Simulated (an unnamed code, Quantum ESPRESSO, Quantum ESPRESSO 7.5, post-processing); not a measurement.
**Screening and band shifts of 1T-CaCl2, 1 layer**

Aim: how 1T-CaCl2, 1 layer screens a field along its normal, and what the field does to its bands.

Main program and level: Quantum ESPRESSO 7.5; plane-wave DFT, PBE, SG15 norm-conserving pseudopotentials (geometry and cross-check by the unnamed code with PAW datasets; geometry under PBE).

Report form: the programs' logs are mostly left out.

## (1) Set-up

The cell holds 3 atoms: 2 Cl and 1 Ca. Cell: a = 3.762 Å, b = 3.762 Å, c = 20.247 Å, α = 90.0°, β = 90.0°, γ = 120.0°. It derives from CaCl2. Vacuum lies along c.

This sheet is a model structure: its symmetry is held, and its stability is not tested here.

## (2) Geometry from the unnamed code

A relaxation in the unnamed code fixes the structure of this slab for the runs on it.

Contents of input.yaml:

```yaml
crystal:
  lattice:
    - [3.762452, 0.0, 0.0]
    - [-1.881226, 3.2583790125, 0.0]
    - [0.0, 0.0, 20.2473141615]
  atoms:
    - { symbol: Cl, position: [0.6666666667, 0.3333333333, 0.4198087673] }
    - { symbol: Ca, position: [0.0, 0.0, 0.5] }
    - { symbol: Cl, position: [0.3333333333, 0.6666666667, 0.5801912327] }
kpoints:
  mp_grid: { grid: [12, 12, 1] }
hamiltonian:
  xc: pbe
scf:
  occupations: { method: fermi_dirac, width: 0.05 }
  convergence: { dr2_threshold: 1.0e-08 }
efield:
  axis: 3
  dipole_correction: true
  ramp_position: 0.97
  ramp_width: 0.04
relax:
  f_tol: 0.01
  cell: { fix: [c, alpha, beta] }
output:
  write_potential: true
  write_density: true
  volumetric_format: npy
```

Started as:

```console
$ dft run input.yaml --threads 4 --pin off --max-ram 8192MiB --backend cpu --events-out ev --progress --plain --runs-dir out
```

The job ended after 9.7 s (4 threads of Arm Neoverse V2, shared host; peak memory 0.55 GiB).

The steps of the relaxation:

```tsv
step	energy less that of the first step (eV)	largest force component (eV/Å)	pressure (GPa)	volume (Å³)
1	0.0000	0.2576	0.88	248.22
2	-0.2039	0.1984	0.79	273.02
3	-0.2693	0.0710	-0.04	296.15
4	-0.2710	0.0101	-0.01	298.43
5	-0.2710	0.0001	0.00	298.72
6*	-0.2724	0.0003	0.01	298.72
```

Relaxation steps marked * repeat the geometry before them on a plane-wave basis chosen anew for their cell, so energy and pressure can jump there.

```tsv
cell as run	before	after	change
a (Å)	3.762	4.127	+9.7 %
b (Å)	3.762	4.127	+9.7 %
```

The atoms that moved most (Å, along periodic axes as changes of fractional coordinates times the final cell, across vacuum about the mean position):

```tsv
atom	dx	dy	dz	length
Cl3	0.000	0.000	-0.222	0.222
Cl1	0.000	0.000	0.222	0.222
```

The relaxed structure:

```xyz
3
Lattice="4.1275 0.0000 0.0000 -2.0637 3.5745 0.0000 0.0000 0.0000 20.2473" Properties=species:S:1:pos:R:3
Cl    2.0637    1.1915    8.7217
Ca    0.0000    0.0000   10.1237
Cl    0.0000    2.3830   11.5256
```

Read from the output:

| Item | Value |
| --- | --- |
| free energy | -3983.0656 eV |
| Fermi energy | -2.524 eV |
| gap by band count | 5.799 eV |
| symmetry operations | 6 |
| dipole along the normal | 8.02e-7 e·Å |
| vacuum level at the upper face over a Fermi level inside the gap | 5.228 eV |
| vacuum level at the lower face over a Fermi level inside the gap | 5.228 eV |

## (3) SCF with pw.x: no field

The zero-field run is the reference. tefield and dipfield are on already, so that all runs share k-points and boundary.

Level of this step: plane-wave DFT, PBE, SG15 norm-conserving pseudopotentials (Quantum ESPRESSO 7.5).

Contents of f0.in:

```
&control
  prefix = 'f0'
  outdir = './out'
  pseudo_dir = './pseudo'
  calculation = 'scf'
  tprnfor = .true.
  tefield = .true.
  dipfield = .true.
/
&system
  ibrav = 0
  nat = 3
  ntyp = 2
  ecutwfc = 60
  ecutrho = 240
  occupations = 'smearing'
  smearing = 'fd'
  degauss = 0.004
  edir = 3
  emaxpos = 0.97
  eopreg = 0.04
  eamp = 0.0
/
&electrons
  conv_thr = 1e-09
  mixing_beta = 0.4
  electron_maxstep = 120
  mixing_mode = 'plain'
/
ATOMIC_SPECIES
  Cl  35.4500  Cl_ONCV_PBE-1.2.upf
  Ca  40.0780  Ca_ONCV_PBE-1.2.upf
CELL_PARAMETERS angstrom
  4.12747139601433 0.00000000000000 -0.00000000000000
  -2.06373569800717 3.57449508234204 0.00000000000000
  -0.00000000000000 0.00000000000000 20.24731416150000
ATOMIC_POSITIONS crystal
  Cl  0.666666666667 0.333333333333 0.430760730442
  Ca  0.000000000000 0.000000000000 0.500000025663
  Cl  0.333333333333 0.666666666667 0.569239243894
K_POINTS automatic
  12 12 1 0 0 0
```

Started as:

```console
$ OMP_NUM_THREADS=1 mpirun -n 4 pw.x -nk 4 -in f0.in > f0.out
```

This step gave:

```
free energy                          : -1832.1032 eV
Fermi energy                         : -2.419 eV
dipole along the normal              : 0 e·Å
valence top, on the run's zero       : -5.470 eV
conduction bottom, on the run's zero : 0.3537 eV
gap by band count                    : 5.824 eV
```

The run needed 11 iterations to bring the estimated error under 1e-09 Ry.

## (4) Electrostatic potential

plot_num = 11 writes the bare and Hartree potential. It leaves out exchange and correlation, which fade slowly, so it flattens close to the surface.

Contents of f0.pot.in:

```
&inputpp
  prefix = 'f0'
  outdir = './out'
  filplot = 'f0.pot.dat'
  plot_num = 11
/
```

Started as:

```console
$ OMP_NUM_THREADS=1 mpirun -n 4 pp.x -in f0.pot.in > f0.pot.out
```

This step gave:

* slope of the potential above: -1.85e-6 eV/Å
* upper vacuum line continued to the top atoms, over the valence top: 8.171 eV
* slope of the potential below: 1.57e-6 eV/Å
* lower vacuum line continued to the bottom atoms, over the valence top: 8.171 eV
* vacuum level at the upper face over the valence top of the mesh: 8.171 eV
* vacuum level at the lower face over the valence top of the mesh: 8.171 eV

The vacuum is flat to 0.1 meV/Å, so its level is well defined. Inside the slab the curve depends on the local part of the pseudopotentials; only the vacuum level has a meaning of its own.

## (5) Band structure: no field

The density is frozen and the levels are solved along a path.

f0.bands.in, as its differences from the input of step 3:

```diff
@@ -1,7 +1,6 @@
 &control
-  prefix = 'f0'
+  prefix = 'f0.bands'
   outdir = './out'
   pseudo_dir = './pseudo'
-  calculation = 'scf'
-  tprnfor = .true.
+  calculation = 'bands'
   tefield = .true.
@@ -22,8 +21,9 @@
   eamp = 0.0
+  nbnd = 18
 /
 &electrons
-  conv_thr = 1e-09
+  conv_thr = 1e-07
   mixing_beta = 0.4
   electron_maxstep = 120
-  mixing_mode = 'plain'
+  mixing_mode = 'local-TF'
 /
@@ -40,3 +40,7 @@
   Cl  0.333333333333 0.666666666667 0.569239243894
-K_POINTS automatic
-  12 12 1 0 0 0
+K_POINTS crystal_b
+4
+  0.0000000000 0.0000000000 0.0000000000 14
+  0.5000000000 0.0000000000 0.0000000000 14
+  0.3333333333 0.3333333333 0.0000000000 14
+  0.0000000000 0.0000000000 0.0000000000 1
```

Started as:

```console
$ cp -r out/f0.save out/f0.bands.save
$ cp out/f0.xml out/f0.bands.xml
$ OMP_NUM_THREADS=1 mpirun -n 4 pw.x -nk 4 -in f0.bands.in > f0.bands.out
```

This step gave:

```
valence top, on the run's zero       : -5.468 eV
conduction bottom, on the run's zero : 0.3538 eV
gap by band count                    : 5.822 eV
```

Band numbers count within the set of bands kept for display. Electronic bands along the path, in eV, zero at the highest filled level of the SCF mesh; v1 is the highest filled band, c1 the lowest empty one:

```tsv
point	v4	v3	v2	v1	c1	c2	c3
Γ	-0.91	-0.13	-0.13	-0.11	6.08	6.45	6.45
halfway	-0.85	-0.67	-0.36	-0.02	6.08	6.98	7.00
M	-0.69	-0.66	-0.43	-0.39	5.82	7.20	7.51
halfway	-0.94	-0.68	-0.41	-0.39	6.15	7.06	7.23
K	-1.32	-0.63	-0.43	-0.43	6.67	6.90	6.90
halfway	-0.89	-0.70	-0.44	-0.03	6.32	6.57	7.28
Γ	-0.91	-0.13	-0.13	-0.11	6.08	6.45	6.45
```

Along this path the valence top lies between K and Γ and the conduction bottom at M.

## (6) Self-consistent run: field 0.1 V/Å

eamp is the field in Hartree atomic units (1 a.u. = 51.42 V/Å). With dipfield on, it is the field in the vacuum beside an isolated sheet. The run starts from the density of the one before.

f1.in, as its differences from the input of step 3:

```diff
@@ -1,3 +1,3 @@
 &control
-  prefix = 'f0'
+  prefix = 'f1'
   outdir = './out'
@@ -21,3 +21,3 @@
   eopreg = 0.04
-  eamp = 0.0
+  eamp = 0.00194469
 /
@@ -28,2 +28,3 @@
   mixing_mode = 'plain'
+  startingpot = 'file'
 /
```

Started as:

```console
$ cp -r out/f0.save out/f1.save
$ OMP_NUM_THREADS=1 mpirun -n 4 pw.x -nk 4 -in f1.in > f1.out
```

Numbers from this step:

- free energy: -1832.1046 eV
- Fermi energy: -2.723 eV
- dipole along the normal: 0.02913 e·Å
- valence top, on the run's zero: -5.452 eV
- conduction bottom, on the run's zero: 0.3699 eV

The dipole goes from 0.0000 to 0.0291 e Å, 0.2913 e Å per V/Å.

## (7) Potential by pp.x

Contents of f1.pot.in:

```
&inputpp
  prefix = 'f1'
  outdir = './out'
  filplot = 'f1.pot.dat'
  plot_num = 11
/
```

Started as:

```console
$ OMP_NUM_THREADS=1 mpirun -n 4 pp.x -in f1.pot.in > f1.pot.out
```

Read from the output:

| Quantity | Value |
| --- | --- |
| slope of the potential above | 0.10000 eV/Å |
| upper vacuum line continued to the top atoms, over the valence top | 8.132 eV |
| slope of the potential below | 0.1000 eV/Å |
| lower vacuum line continued to the bottom atoms, over the valence top | 8.209 eV |

The slope in the vacuum is 0.100 eV/Å for an applied 0.10 V/Å, as it should be.

## (8) Self-consistent run: field 0.2 V/Å

f2.in, as its differences from the input of step 6:

```diff
@@ -1,3 +1,3 @@
 &control
-  prefix = 'f1'
+  prefix = 'f2'
   outdir = './out'
@@ -21,3 +21,3 @@
   eopreg = 0.04
-  eamp = 0.00194469
+  eamp = 0.00388938
 /
```

Started as:

```console
$ cp -r out/f0.save out/f2.save
$ OMP_NUM_THREADS=1 mpirun -n 4 pw.x -nk 4 -in f2.in > f2.out
```

Numbers from this step:

| Property | Result |
| --- | --- |
| free energy | -1832.1090 eV |
| Fermi energy | -2.712 eV |
| dipole along the normal | 0.05823 e·Å |
| valence top, on the run's zero | -5.433 eV |
| conduction bottom, on the run's zero | 0.3851 eV |
| gap by band count | 5.818 eV |

The dipole goes from 0.0000 to 0.0582 e Å, 0.2912 e Å per V/Å.

## (9) Potential by pp.x

Contents of f2.pot.in:

```
&inputpp
  prefix = 'f2'
  outdir = './out'
  filplot = 'f2.pot.dat'
  plot_num = 11
/
```

Started as:

```console
$ OMP_NUM_THREADS=1 mpirun -n 4 pp.x -in f2.pot.in > f2.pot.out
```

This step gave:

```
slope of the potential above                                          : 0.2000 eV/Å
upper vacuum line continued to the top atoms, over the valence top    : 8.092 eV
slope of the potential below                                          : 0.2000 eV/Å
lower vacuum line continued to the bottom atoms, over the valence top : 8.245 eV
```

The slope in the vacuum is 0.200 eV/Å for an applied 0.20 V/Å, as it should be.

## (10) Bands along a path: field 0.2 V/Å

f2.bands.in, as its differences from the input of step 5:

```diff
@@ -1,3 +1,3 @@
 &control
-  prefix = 'f0.bands'
+  prefix = 'f2.bands'
   outdir = './out'
@@ -20,3 +20,3 @@
   eopreg = 0.04
-  eamp = 0.0
+  eamp = 0.00388938
   nbnd = 18
```

Started as:

```console
$ cp -r out/f2.save out/f2.bands.save
$ cp out/f2.xml out/f2.bands.xml
$ OMP_NUM_THREADS=1 mpirun -n 4 pw.x -nk 4 -in f2.bands.in > f2.bands.out
```

Numbers from this step:

| Item | Value |
| --- | --- |
| valence top, on the run's zero | -5.431 eV |
| gap by band count | 5.816 eV |

Band numbers count within the set of bands kept for display. The electronic bands at the labelled points (eV, zero at the highest filled level of the SCF mesh; v1 is the highest filled band, c1 the lowest empty one):

```tsv
point	v4	v3	v2	v1	c1	c2	c3	c4
Γ	-0.92	-0.13	-0.13	-0.11	6.05	6.45	6.45	7.00
halfway	-0.86	-0.66	-0.35	-0.02	6.07	6.98	6.99	7.16
M	-0.76	-0.60	-0.47	-0.35	5.82	7.20	7.50	8.09
halfway	-0.96	-0.66	-0.46	-0.35	6.15	7.05	7.23	7.99
K	-1.28	-0.63	-0.49	-0.38	6.66	6.89	6.90	8.03
halfway	-0.91	-0.70	-0.43	-0.03	6.32	6.56	7.25	7.38
Γ	-0.92	-0.13	-0.13	-0.11	6.05	6.45	6.45	7.00
```

Upper empty bands that drop with the field can be states of the vacuum, held by the sawtooth; they depend on the cell's width.

Along this path the valence top lies between K and Γ and the conduction bottom at M.

## (11) Ground state: field -0.2 V/Å

f3.in, as its differences from the input of step 8:

```diff
@@ -1,3 +1,3 @@
 &control
-  prefix = 'f2'
+  prefix = 'f3'
   outdir = './out'
@@ -21,3 +21,3 @@
   eopreg = 0.04
-  eamp = 0.00388938
+  eamp = -0.00388938
 /
```

Started as:

```console
$ cp -r out/f0.save out/f3.save
$ OMP_NUM_THREADS=1 mpirun -n 4 pw.x -nk 4 -in f3.in > f3.out
```

Read from the output:

```
Fermi energy                         : -2.780 eV
dipole along the normal              : -0.05823 e·Å
valence top, on the run's zero       : -5.500 eV
conduction bottom, on the run's zero : 0.3184 eV
gap by band count                    : 5.818 eV
```

The dipole goes from 0.0000 to -0.0582 e Å, 0.2912 e Å per V/Å.

## (12) Electrostatic potential

Contents of f3.pot.in:

```
&inputpp
  prefix = 'f3'
  outdir = './out'
  filplot = 'f3.pot.dat'
  plot_num = 11
/
```

Started as:

```console
$ OMP_NUM_THREADS=1 mpirun -n 4 pp.x -in f3.pot.in > f3.pot.out
```

Read from the output:

| Quantity | Value |
| --- | --- |
| slope of the potential above | -0.2000 eV/Å |
| upper vacuum line continued to the top atoms, over the valence top | 8.245 eV |
| slope of the potential below | -0.2000 eV/Å |
| lower vacuum line continued to the bottom atoms, over the valence top | 8.091 eV |

The slope in the vacuum is -0.200 eV/Å for an applied -0.20 V/Å, as it should be.

Each curve counts from the valence top of its own run.

The potential energy (potential at 0 V/Å) oscillates, so the rows of the table below give means over windows of 1 Å about each position, cut where the curve ends. Its maxima inside the range that stand out by 2 % of the span (Å: eV): 9.4: -0.232, 10.9: -0.232. Its minima: 8.8: -8.84, 10.1: -2.91, 11.5: -8.84.

The runs together. The potential energy by z; means over each step:

```tsv
z (Å)	potential at 0 V/Å (eV)	potential at 0.1 V/Å (eV)	potential at 0.2 V/Å (eV)	potential at -0.2 V/Å (eV)
0	8.17	7.45	6.72	9.61
1	8.17	7.44	6.70	9.64
2	8.17	7.54	6.90	9.44
3	8.17	7.64	7.10	9.24
4	8.17	7.74	7.30	9.04
5	8.17	7.84	7.50	8.84
6	8.17	7.93	7.69	8.63
7	8.01	7.87	7.73	8.28
8	3.94	3.87	3.80	4.07
9	-4.37	-4.40	-4.44	-4.31
10	-1.92	-1.93	-1.94	-1.92
11	-2.78	-2.76	-2.73	-2.84
12	0.352	0.407	0.459	0.237
13	7.80	7.92	8.03	7.57
14	8.16	8.37	8.57	7.74
15	8.17	8.48	8.79	7.55
16	8.17	8.58	8.99	7.35
17	8.17	8.68	9.19	7.15
18	8.17	8.78	9.39	6.95
19	8.17	8.88	9.59	6.75
20	8.17	8.55	8.94	7.40
```

## (13) Band structure: field -0.2 V/Å

f3.bands.in, as its differences from the input of step 10:

```diff
@@ -1,3 +1,3 @@
 &control
-  prefix = 'f2.bands'
+  prefix = 'f3.bands'
   outdir = './out'
@@ -20,3 +20,3 @@
   eopreg = 0.04
-  eamp = 0.00388938
+  eamp = -0.00388938
   nbnd = 18
```

Started as:

```console
$ cp -r out/f3.save out/f3.bands.save
$ cp out/f3.xml out/f3.bands.xml
$ OMP_NUM_THREADS=1 mpirun -n 4 pw.x -nk 4 -in f3.bands.in > f3.bands.out
```

Numbers from this step:

| Quantity | Value |
| --- | --- |
| valence top, on the run's zero | -5.498 eV |
| gap by band count | 5.816 eV |

Band numbers count within the set of bands kept for display. Electronic bands along the path, in eV, zero at the highest filled level of the SCF mesh; v1 is the highest filled band, c1 the lowest empty one:

```tsv
point	v4	v3	v2	v1	c1	c2	c3
Γ	-0.92	-0.13	-0.13	-0.11	6.05	6.45	6.45
halfway	-0.86	-0.66	-0.35	-0.02	6.07	6.98	6.99
M	-0.76	-0.60	-0.47	-0.35	5.82	7.20	7.50
halfway	-0.96	-0.66	-0.46	-0.35	6.15	7.05	7.23
K	-1.28	-0.63	-0.49	-0.38	6.66	6.89	6.90
halfway	-0.91	-0.70	-0.43	-0.03	6.32	6.56	7.25
Γ	-0.92	-0.13	-0.13	-0.11	6.05	6.45	6.45
```

Upper empty bands that drop with the field can be states of the vacuum, held by the sawtooth; they depend on the cell's width.

Along this path the valence top lies between K and Γ and the conduction bottom at M.

## (14) Density by pp.x

plot_num = 0 writes the valence density.

Contents of f0.rho.in:

```
&inputpp
  prefix = 'f0'
  outdir = './out'
  filplot = 'f0.rho.dat'
  plot_num = 0
/
```

Started as:

```console
$ OMP_NUM_THREADS=1 mpirun -n 4 pp.x -in f0.rho.in > f0.rho.out
```

Read from the output:

| Item | Value |
| --- | --- |
| electrons by integration | 24.00 e |

The valence density, planar mean oscillates, so the rows of the table below give means over windows of 0.5 Å about each position, cut where the curve ends. Its maxima inside the range that stand out by 2 % of the span (Å: e/Å³): 8.86: 0.350, 10.12: 0.562, 11.39: 0.350. Its minima: 9.39: 0.310, 10.86: 0.310.

Mean over planes. Valence density, planar mean against z; means over each step:

z (Å), valence density, planar mean (e/Å³) and a bar:
```
      5.5      0.000 
      6.0      0.000 
      6.5      0.001 
      7.0      0.007 
      7.5      0.039 ##
      8.0      0.162 #########
      8.5      0.318 ##################
      9.0      0.339 ###################
      9.5      0.359 ####################
     10.0      0.541 ##############################
     10.5      0.461 ##########################
     11.0      0.324 ##################
     11.5      0.343 ###################
     12.0      0.253 ##############
     12.5      0.084 #####
     13.0      0.016 #
     13.5      0.003 
     14.0      0.001 
     14.5      0.000 
     15.0      0.000
```

Valence density in the ca plane at fractional y = 0.000, with atoms of Ca within 0.2 Å of it. It is the smooth field of the valence electrons, not physical close to the nuclei.

Values in e/Å³, 6 rows by 16 columns, each cell a mean:
```
0.0 0.0 0.0 0.0 0.0 0.0 0.0 0.1 2.5 1.6 0.0 0.0 0.0 0.0 0.0 0.0
0.0 0.0 0.0 0.0 0.0 0.0 0.0 0.1 0.2 0.2 0.1 0.0 0.0 0.0 0.0 0.0
0.0 0.0 0.0 0.0 0.0 0.0 0.1 0.2 0.1 0.1 0.2 0.0 0.0 0.0 0.0 0.0
0.0 0.0 0.0 0.0 0.0 0.0 0.1 0.2 0.1 0.1 0.2 0.0 0.0 0.0 0.0 0.0
0.0 0.0 0.0 0.0 0.0 0.0 0.0 0.1 0.6 0.4 0.1 0.0 0.0 0.0 0.0 0.0
0.0 0.0 0.0 0.0 0.0 0.0 0.0 0.1 3.1 2.2 0.0 0.0 0.0 0.0 0.0 0.0
```
Columns run along c (16.0 Å, from fractional 0.07 to 0.86 of the cell), rows up along a (4.1 Å). Atoms in or near the plane, at fractional coordinates: Ca at (0.50, 0.00).

The density integrates to 24.000 electrons, as the 24 of the input ask.

## (15) Density by pp.x

Contents of f2.rho.in:

```
&inputpp
  prefix = 'f2'
  outdir = './out'
  filplot = 'f2.rho.dat'
  plot_num = 0
/
```

Started as:

```console
$ OMP_NUM_THREADS=1 mpirun -n 4 pp.x -in f2.rho.in > f2.rho.out
```

## (16) Charge moved by a field of 0.2 V/Å

Numbers from this step:

| Quantity | Value |
| --- | --- |
| largest charge moved across a plane | 8.48e-4 e/Å² |
| dipole step | -0.7141 eV |

The planar mean by z:

z (Å), planar mean (e/Å³) and a bar from the least value:
```
        3    0.00000 #############
        4    0.00000 #############
        5    0.00000 #############
        6    0.00002 #############
        7    0.00022 ###################
        8    0.00063 ##############################
        9    0.00000 #############
       10   -0.00004 ############
       11    0.00013 ################
       12   -0.00047 
       13   -0.00033 ####
       14   -0.00004 ############
       15    0.00000 #############
       16    0.00000 #############
       17    0.00000 #############
```

Running integral, electrons below z against z:

```tsv
z (Å)	running integral, electrons below z (e/Å²)
4	5.5e-8
5	8.2e-7
6	1.1e-5
7	1.1e-4
8	6.1e-4
9	8.5e-4
10	7.1e-4
11	8.4e-4
12	6.8e-4
13	1.4e-4
14	1.3e-5
15	9.2e-7
16	5.5e-8
```

(Continued in part 2 of 2.)

[Logs are printed without paths, hosts, clocks, repeated set-up lines and the standing remarks that a program may print on its own settings, such as how far it seeks lower states.]

[Hosts, paths, dates, database ids (printed as entryN), source tags and the programs' standing remarks are cut or masked in the printed files.]

[Maps of the electrostatic potential energy from the unnamed code leave out the sawtooth potential of an applied field or a dipole correction, so their vacuum need not be flat; planar profiles and work functions include it.]
